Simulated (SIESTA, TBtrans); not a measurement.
## Transport through 1,7-heptanedithiolate between adatoms on two Au(111) faces, 3 x 3 cell

Aim: how much does the transmission of 1,7-heptanedithiolate between adatoms on two Au(111) faces, 3 x 3 cell hang on the level of theory, and what does each level cost? The current runs along the third cell vector; the first and last atoms are layers of the leads.

Calculated with SIESTA 5.4.2 and TBtrans 5.4.2; PBE, numerical atomic orbitals (DZP), PseudoDojo norm-conserving files converted to PSML; other levels are named step by step, in the first sound run; inputs show where later runs differ.

Most raw output is cut from this account.

## Step 1: Starting point

The cell holds 97 atoms: 74 Au, 2 S, 14 H and 7 C. Cell: a = 8.846 Å, b = 8.846 Å, c = 34.407 Å, α = 90.0°, β = 90.0°, γ = 60.0°. Regions: left electrode layer, 27 atoms (27 Au); scattering region, 43 atoms (20 Au, 2 S, 14 H and 7 C); right electrode layer, 27 atoms (27 Au). The structure's axis is c.

## Step 2: One principal layer of the lead

First the electrode alone: a periodic run of one principal layer, saved for the self-energies. Its Fermi level is the reference for all that follows.

ELEC.fdf

```
SystemLabel ELEC
NumberOfAtoms 27
NumberOfSpecies 4
%block ChemicalSpeciesLabel
  1 79 Au
  2 16 S
  3 1 H
  4 6 C
%endblock ChemicalSpeciesLabel
LatticeConstant 1.0 Ang
%block LatticeVectors
  8.845906 0.000000 0.000000
  4.422953 7.660779 0.000000
  0.000000 0.000000 7.222652
%endblock LatticeVectors
AtomicCoordinatesFormat Ang
%block AtomicCoordinatesAndAtomicSpecies
  0.000000 0.000000 1.203775 1
  1.474318 2.553593 1.203775 1
  2.948635 5.107186 1.203775 1
  2.948635 0.000000 1.203775 1
  4.422953 2.553593 1.203775 1
  5.897271 5.107186 1.203775 1
  5.897271 0.000000 1.203775 1
  7.371588 2.553593 1.203775 1
  8.845906 5.107186 1.203775 1
  1.474318 0.851198 3.611326 1
  2.948635 3.404791 3.611326 1
  4.422953 5.958384 3.611326 1
  4.422953 0.851198 3.611326 1
  5.897271 3.404791 3.611326 1
  7.371588 5.958384 3.611326 1
  7.371588 0.851198 3.611326 1
  8.845906 3.404791 3.611326 1
  10.320223 5.958384 3.611326 1
  2.948635 1.702395 6.018877 1
  4.422953 4.255988 6.018877 1
  5.897271 6.809581 6.018877 1
  5.897271 1.702395 6.018877 1
  7.371588 4.255988 6.018877 1
  8.845906 6.809581 6.018877 1
  8.845906 1.702395 6.018877 1
  10.320223 4.255988 6.018877 1
  11.794541 6.809581 6.018877 1
%endblock AtomicCoordinatesAndAtomicSpecies
XC.Functional GGA
XC.Authors PBE
PAO.BasisSize DZP
PAO.EnergyShift 0.01 Ry
PAO.SplitNorm 0.15
Mesh.Cutoff 300 Ry
ElectronicTemperature 300 K
Spin non-polarized
MaxSCFIterations 200
SCF.MustConverge true
SCF.DM.Tolerance 0.0001
SCF.H.Tolerance 0.001 eV
SCF.Mixer.Method Pulay
SCF.Mixer.Weight 0.05
SCF.Mixer.History 10
WriteMullikenPop 1
%block kgrid.MonkhorstPack
  4 0 0 0.0
  0 4 0 0.0
  0 0 14 0.0
%endblock kgrid.MonkhorstPack
Diag.ParallelOverK true
TS.HS.Save true
TS.DE.Save true
```

Run with:

```
> OMP_NUM_THREADS=1 mpirun -n 4 siesta ELEC.fdf > dzp.lead.out
```

Elapsed: 2.9 min, on 4 MPI ranks of Arm Neoverse V1, shared host; peak memory 1.1 GiB.

This step gave:

* free energy: -108849.9761 eV
* Fermi energy: -1.566 eV
* orbitals: 513
* largest coupling past the next principal layer: 0 eV

SIESTA lists orbital radii in bohr. The longest on the lead's atoms, 6.13 bohr, is 3.24 Å, so two such orbitals overlap up to 6.49 Å; the nearest atoms of layers two apart are 9.78 Å apart. The projectors of the pseudopotentials let the Hamiltonian reach a little farther than the overlap.

A principal layer may touch only the next one. The stored Hamiltonian has no element past the next layer.

## Step 3: Self-consistent junction, 0 V, case PBE, DZP

This step: PBE, numerical atomic orbitals (DZP), PseudoDojo norm-conserving files converted to PSML; periodic run of the junction (SIESTA 5.4.2).

The junction runs as a periodic cell, and its Hamiltonian is saved for the transmission.

DEV.fdf

```
SystemLabel DEV
NumberOfAtoms 97
NumberOfSpecies 4
%block ChemicalSpeciesLabel
  1 79 Au
  2 16 S
  3 1 H
  4 6 C
%endblock ChemicalSpeciesLabel
LatticeConstant 1.0 Ang
%block LatticeVectors
  8.845906 0.000000 0.000000
  4.422953 7.660779 0.000000
  0.000000 0.000000 34.406911
%endblock LatticeVectors
AtomicCoordinatesFormat Ang
%block AtomicCoordinatesAndAtomicSpecies
  0.000000 0.000000 1.203775 1
  1.474318 2.553593 1.203775 1
  2.948635 5.107186 1.203775 1
  2.948635 0.000000 1.203775 1
  4.422953 2.553593 1.203775 1
  5.897271 5.107186 1.203775 1
  5.897271 0.000000 1.203775 1
  7.371588 2.553593 1.203775 1
  8.845906 5.107186 1.203775 1
  1.474318 0.851198 3.611326 1
  2.948635 3.404791 3.611326 1
  4.422953 5.958384 3.611326 1
  4.422953 0.851198 3.611326 1
  5.897271 3.404791 3.611326 1
  7.371588 5.958384 3.611326 1
  7.371588 0.851198 3.611326 1
  8.845906 3.404791 3.611326 1
  10.320223 5.958384 3.611326 1
  2.948635 1.702395 6.018877 1
  4.422953 4.255988 6.018877 1
  5.897271 6.809581 6.018877 1
  5.897271 1.702395 6.018877 1
  7.371588 4.255988 6.018877 1
  8.845906 6.809581 6.018877 1
  8.845906 1.702395 6.018877 1
  10.320223 4.255988 6.018877 1
  11.794541 6.809581 6.018877 1
  4.422953 2.553593 8.185672 1
  3.614400 0.980635 9.733060 2
  5.553492 0.172668 10.890907 3
[... 61 atom lines left out ...]
  5.897271 1.702395 33.203136 1
  7.371588 4.255988 33.203136 1
  8.845906 6.809581 33.203136 1
  8.845906 1.702395 33.203136 1
  10.320223 4.255988 33.203136 1
  11.794541 6.809581 33.203136 1
%endblock AtomicCoordinatesAndAtomicSpecies
XC.Functional GGA
XC.Authors PBE
PAO.BasisSize DZP
PAO.EnergyShift 0.01 Ry
PAO.SplitNorm 0.15
Mesh.Cutoff 300 Ry
ElectronicTemperature 300 K
Spin non-polarized
MaxSCFIterations 200
SCF.MustConverge true
SCF.DM.Tolerance 0.0001
SCF.H.Tolerance 0.001 eV
SCF.Mixer.Method Pulay
SCF.Mixer.Weight 0.05
SCF.Mixer.History 10
WriteMullikenPop 1
%block kgrid.MonkhorstPack
  4 0 0 0.0
  0 4 0 0.0
  0 0 2 0.0
%endblock kgrid.MonkhorstPack
%block TS.Elecs
  Left
  Right
%endblock TS.Elecs
%block TS.Elec.Left
  HS ELEC.TSHS
  chemical-potential Left
  semi-inf-direction -A3
  electrode-position 1
  bulk false
  Eta 0.0001 eV
  Out-of-core true
  tbt.Out-of-core false
%endblock TS.Elec.Left
%block TS.Elec.Right
  HS ELEC.TSHS
  chemical-potential Right
  semi-inf-direction +A3
  electrode-position end -1
  bulk false
  Eta 0.0001 eV
  Out-of-core true
  tbt.Out-of-core false
%endblock TS.Elec.Right
%block TS.ChemPots
  Left
  Right
%endblock TS.ChemPots
%block TS.ChemPot.Left
  mu V/2
  contour.eq
    begin
      C-Left
      T-Left
    end
%endblock TS.ChemPot.Left
%block TS.Contour.C-Left
  part circle
  from -130.0 eV + V/2 to -10 kT + V/2
  points 40
  method g-legendre
%endblock TS.Contour.C-Left
%block TS.Contour.T-Left
  part tail
  from prev to inf
  points 10
  method g-fermi
%endblock TS.Contour.T-Left
%block TS.ChemPot.Right
  mu -V/2
  contour.eq
    begin
      C-Right
      T-Right
    end
%endblock TS.ChemPot.Right
%block TS.Contour.C-Right
  part circle
  from -130.0 eV - V/2 to -10 kT - V/2
  points 40
  method g-legendre
%endblock TS.Contour.C-Right
%block TS.Contour.T-Right
  part tail
  from prev to inf
  points 10
  method g-fermi
%endblock TS.Contour.T-Right
TS.Elecs.Neglect.Principal true
TS.Contours.Eq.Pole 2.5 eV
%block TS.Contours.nEq
  neq
%endblock TS.Contours.nEq
%block TS.Contour.nEq.neq
  part line
  from -|V|/2 - 5 kT to |V|/2 + 5 kT
  delta 0.02 eV
  method mid-rule
%endblock TS.Contour.nEq.neq
SaveElectrostaticPotential true
DM.UseSaveDM true
SolutionMethod diagon
TS.HS.Save true
```

Run with:

```
> OMP_NUM_THREADS=1 mpirun -n 4 siesta DEV.fdf > dzp.scf0.out
```

Wall time 53 min (4 MPI ranks); peak memory 1.8 GiB.

This step gave:

```yaml
free_energy: -300286.3476 eV
fermi_energy: -2.885 eV
orbitals: 1593
```

This run is periodic; the leads' self-energies come in only at the next step. The largest force on an atom between the electrode layers is 1.3 eV/Å, so this geometry lies well off its minimum at this level.

## Step 4: Transmission at zero bias, case PBE, DZP

This step: PBE, numerical atomic orbitals (DZP), PseudoDojo norm-conserving files converted to PSML; Hamiltonian of the periodic cell between leads' self-energies (TBtrans 5.4.2).

With the Hamiltonian fixed, the transmission follows on an energy grid along the real axis; no further self-consistency is needed.

TBT.fdf

```
TS.Voltage 0 eV
TBT.HS DEV.TSHS
%block TBT.k
  4 0 0 0.0
  0 4 0 0.0
  0 0 1 0.0
%endblock TBT.k
%block TBT.Contour.line
  from -1.02 eV to 1.02 eV
  delta 0.04 eV
  method mid-rule
%endblock TBT.Contour.line
TBT.T.Bulk true
TBT.DOS.Gf true
TBT.T.Eig 3
TBT.Elecs.Eta 0.0001 eV
%include DEV.fdf
```

Run with:

```
> OMP_NUM_THREADS=1 mpirun -n 4 tbtrans TBT.fdf > dzp.tbt0.out
```

It took 32 min on 4 MPI ranks; peak memory 0.65 GiB.

Numbers from this step:

```yaml
transmission_at_the_fermi_level: 0.005784
open_channels_of_the_lead: 7.685
conductance: 0.006523 G₀
thermopower: 79.39 μV/K
```

One spin. The transmission by energy, zero at the Fermi level:

| energy (eV) | transmission |
| --- | --- |
| -1.000 | 0.00521 |
| -0.920 | 0.00468 |
| -0.880 | 0.00441 |
| -0.800 | 0.00421 |
| -0.720 | 0.00487 |
| -0.640 | 0.00731 |
| -0.600 | 0.0102 |
| -0.520 | 0.0257 |
| -0.440 | 0.105 |
| -0.360 | 0.374 |
| -0.320 | 0.379 |
| -0.240 | 0.131 |
| -0.160 | 0.0343 |
| -0.120 | 0.0196 |
| -0.040 | 0.00850 |
| 0.000 | 0.00578 |
| 0.040 | 0.00396 |
| 0.120 | 0.00199 |
| 0.160 | 0.00147 |
| 0.240 | 8.0e-4 |
| 0.320 | 6.0e-4 |
| 0.360 | 7.3e-4 |
| 0.440 | 0.00107 |
| 0.520 | 5.1e-4 |
| 0.600 | 3.0e-4 |
| 0.640 | 2.5e-4 |
| 0.720 | 1.9e-4 |
| 0.800 | 1.5e-4 |
| 0.880 | 1.2e-4 |
| 0.920 | 1.1e-4 |
| 1.000 | 1.0e-4 |

At the mean Fermi level; k in fractions of b1, b2. Transmission by k:

| k1 | k2 | weight | t |
| --- | --- | --- | --- |
| -0.25 | -2.69e-17 | 0.125 | 0.005225 |
| 0 | 0 | 0.0625 | 0.02148 |
| 0.5 | 5.37e-17 | 0.0625 | 0.003259 |
| -0.25 | 0.25 | 0.125 | 0.003565 |
| 0 | 0.25 | 0.125 | 0.005211 |
| 0.25 | 0.25 | 0.125 | 0.005676 |
| 0.5 | 0.25 | 0.125 | 0.004946 |
| -0.25 | 0.5 | 0.125 | 0.004957 |
| 0 | 0.5 | 0.0625 | 0.003237 |
| 0.5 | 0.5 | 0.0625 | 0.005412 |

One spin. Open channels of the lead against energy, zero at the Fermi level:

energy (eV), open channels of the lead and a bar from the least value:
```
   -1.000       5.69 
   -0.920       5.69 
   -0.880       5.69 
   -0.800       5.69 
   -0.720       5.69 
   -0.640       5.69 
   -0.600       5.81 ##
   -0.520       5.81 ##
   -0.440       6.56 #############
   -0.360       6.56 #############
   -0.320       7.68 ##############################
   -0.240       7.68 ##############################
   -0.160       7.68 ##############################
   -0.120       7.68 ##############################
   -0.040       7.68 ##############################
    0.000       7.68 ##############################
    0.040       7.68 ##############################
    0.120       7.68 ##############################
    0.160       7.68 ##############################
    0.240       7.31 ########################
    0.320       7.31 ########################
    0.360       7.31 ########################
    0.440       7.31 ########################
    0.520       7.31 ########################
    0.600       7.31 ########################
    0.640       7.31 ########################
    0.720       7.31 ########################
    0.800       7.31 ########################
    0.880       7.31 ########################
    0.920       7.31 ########################
    1.000       7.31 ########################
```

Table of eigenchannel transmission, channel 1 by energy, zero at the Fermi level:

```csv
energy (eV),"eigenchannel transmission, channel 1"
-1.000,0.00521
-0.960,0.00498
-0.880,0.00441
-0.840,0.00423
-0.800,0.00421
-0.720,0.00487
-0.680,0.00576
-0.640,0.00731
-0.560,0.0154
-0.520,0.0257
-0.440,0.105
-0.400,0.223
-0.360,0.374
-0.280,0.245
-0.240,0.131
-0.200,0.0659
-0.120,0.0196
-0.080,0.0125
-0.040,0.00850
0.000,0.00578
0.040,0.00396
0.080,0.00277
0.120,0.00199
0.200,0.00110
0.240,8.0e-4
0.280,6.5e-4
0.360,7.3e-4
0.400,0.00109
0.440,0.00107
0.520,5.1e-4
0.560,3.8e-4
0.640,2.5e-4
0.680,2.1e-4
0.720,1.9e-4
0.800,1.5e-4
0.840,1.3e-4
0.880,1.2e-4
0.960,1.1e-4
1.000,1.0e-4
```

The conductance is 0.00652 G0. That is a thermal mean; T at the Fermi level itself gives 0.00578 G0. At the Fermi level one eigenchannel carries it, with T = 0.0058 (means over the transverse mesh). The thermopower is positive, since T(E) falls through the Fermi level. By hand: With G0 = 2e²/h = 77.48 µS, G = 0.00652 × 77.48 µS = 0.505 µS, a resistance of 1.98 MΩ a cell. Mott's formula S = −(π²k²T/3e) d ln T/dE has the factor 7.33 µV/K × eV at 300 K; T(−0.05 eV) = 0.009512 and T(+0.05 eV) = 0.003663 give a slope of -9.54 per eV and S ≈ 69.9 µV/K, against 79.4 from the full integral.

## Step 5: The junction at zero bias, case basis SZP

This step: PBE, numerical atomic orbitals (SZP), PseudoDojo norm-conserving files converted to PSML; periodic run of the junction (SIESTA 5.4.2).

Changed here: basis SZP. A smaller basis is cheaper as a rule and a larger one more complete; the conductance shows what that is worth. The electrode was run again at this level first.

DEV.fdf, as its differences from that of step 3:

```diff
@@ -57,3 +57,3 @@
 XC.Authors PBE
-PAO.BasisSize DZP
+PAO.BasisSize SZP
 PAO.EnergyShift 0.01 Ry
```

Run with:

```
> OMP_NUM_THREADS=1 mpirun -n 4 siesta DEV.fdf > szp.scf0.out
```

The job ended after 20 min (4 MPI ranks; peak memory 1.4 GiB).

This step gave:

```
free energy  : -300238.5244 eV
Fermi energy : -2.817 eV
orbitals     : 1099
```

The largest force on an atom between the electrode layers is 2.2 eV/Å, so this geometry lies well off its minimum at this level.

## Step 6: T(E) at 0 V, case basis SZP

This step: PBE, numerical atomic orbitals (SZP), PseudoDojo norm-conserving files converted to PSML; Hamiltonian of the periodic cell between leads' self-energies (TBtrans 5.4.2).

TBT.fdf is that of step 4.

Run with:

```
> OMP_NUM_THREADS=1 mpirun -n 4 tbtrans TBT.fdf > szp.tbt0.out
```

Wall time 9.7 min (4 MPI ranks); peak memory 0.4 GiB.

This step gave:

```
transmission at the Fermi level : 0.001965
conductance                     : 0.002157 G₀
thermopower                     : 70.66 μV/K
```

One spin. Transmission against energy, zero at the Fermi level:

energy (eV), log10 transmission and a bar from the least value:
```
   -1.000       -2.8 ###########
   -0.920       -2.8 ############
   -0.880       -2.8 ############
   -0.800       -2.8 ############
   -0.720       -2.7 #############
   -0.640       -2.4 ###############
   -0.600       -2.2 ################
   -0.520       -1.7 ####################
   -0.440       -1.0 ###########################
   -0.360       -0.6 ##############################
   -0.320       -0.8 ############################
   -0.240       -1.4 #######################
   -0.160       -2.0 ##################
   -0.120       -2.2 ################
   -0.040       -2.6 ##############
    0.000       -2.7 ############
    0.040       -2.9 ###########
    0.120       -3.1 #########
    0.160       -3.3 ########
    0.240       -3.5 ######
    0.320       -3.5 ######
    0.360       -3.3 #######
    0.440       -3.4 #######
    0.520       -3.6 #####
    0.600       -3.8 ###
    0.640       -3.9 ###
    0.720       -4.0 ##
    0.800       -4.1 #
    0.880       -4.1 #
    0.920       -4.2 
    1.000       -4.2
```

The conductance is 0.00216 G0, 0.33 times that of the case PBE, DZP. At the Fermi level one eigenchannel carries it, with T = 0.0020 (means over the transverse mesh). The thermopower is positive, since T(E) falls through the Fermi level.

## Step 7: Levels compared

This step: transmission of one junction over levels of basis, functional and code, with cost (SIESTA post-processed).

The levels are set side by side. They share one geometry, unless a row names other leads, so they differ by the settings that each row names.

Times from shared hosts. Ladder, by row:

```csv
level,program,"T at E_F, sum over listed spins",conductance (G0),r.m.s. of T(E) from the first row,"core-minutes, all zero-bias steps"
"PBE, DZP",TBtrans,0.005784,0.006523,0,349
basis SZP,TBtrans,0.001965,0.002157,0.04349,121.8
```

1e-10 stands for smaller values and for energies where a level's lead has no channel. The transmission by energy, zero at the Fermi level:

```csv
energy (eV),"PBE, DZP",basis SZP
-1.000,0.00521,0.00148
-0.920,0.00468,0.00157
-0.880,0.00441,0.00160
-0.800,0.00421,0.00173
-0.720,0.00487,0.00224
-0.640,0.00731,0.00384
-0.600,0.0102,0.00576
-0.520,0.0257,0.0181
-0.440,0.105,0.101
-0.360,0.374,0.261
-0.320,0.379,0.169
-0.240,0.131,0.0369
-0.160,0.0343,0.00957
-0.120,0.0196,0.00575
-0.040,0.00850,0.00278
0.000,0.00578,0.00196
0.040,0.00396,0.00139
0.120,0.00199,7.3e-4
0.160,0.00147,5.3e-4
0.240,8.0e-4,3.5e-4
0.320,6.0e-4,3.5e-4
0.360,7.3e-4,4.7e-4
0.440,0.00107,4.4e-4
0.520,5.1e-4,2.3e-4
0.600,3.0e-4,1.5e-4
0.640,2.5e-4,1.3e-4
0.720,1.9e-4,1.0e-4
0.800,1.5e-4,8.3e-5
0.880,1.2e-4,7.2e-5
0.920,1.1e-4,6.8e-5
1.000,1.0e-4,6.2e-5
```

## Step 8: Outcome

```json
{
 "conductance, PBE, DZP": "0.00652 G₀",
 "conductance, basis SZP": "0.00216 G₀"
}
```

The conductance is 0.00652 G0 by PBE, DZP and spans 0.00216 (basis SZP) to 0.00652 G0 (PBE, DZP) over the 2 levels of the ladder counted here; side tests aren't counted. So the choice decides the result. Among rungs that give a conductance the cost spans 122 to 349 core-minutes on shared hosts, where costs within about 30 % count as alike and the number of cycles enters too; no other level comes within 10 % of the conductance by PBE, DZP. The geometry stands as built, unrelaxed; at zero bias the first case bears forces up to 1.3 eV/Å on atoms away from the electrode layers. Semilocal functionals misplace molecular levels, as a rule towards the Fermi level. The lower face lies in the electrode layer itself, so the junction's own Hamiltonian is kept there and the leads enter by their self-energies alone. The transverse mesh and the energy step were not refined, so the conductance is not shown to be converged. Spin-orbit coupling is left out. Of the session's 7 records, 1 is not shown: repeated electrode runs and relaxations, cycles of the same form as earlier ones, some side tests of settings, or summaries that rest on unsound runs.

[Logs are printed without paths, hosts, clocks, repeated set-up lines and the standing remarks that a program may print on its own settings, such as how far it seeks lower states.]

[Hosts, paths, dates, database ids (printed as entryN), source tags and the programs' standing remarks are cut or masked in the printed files.]
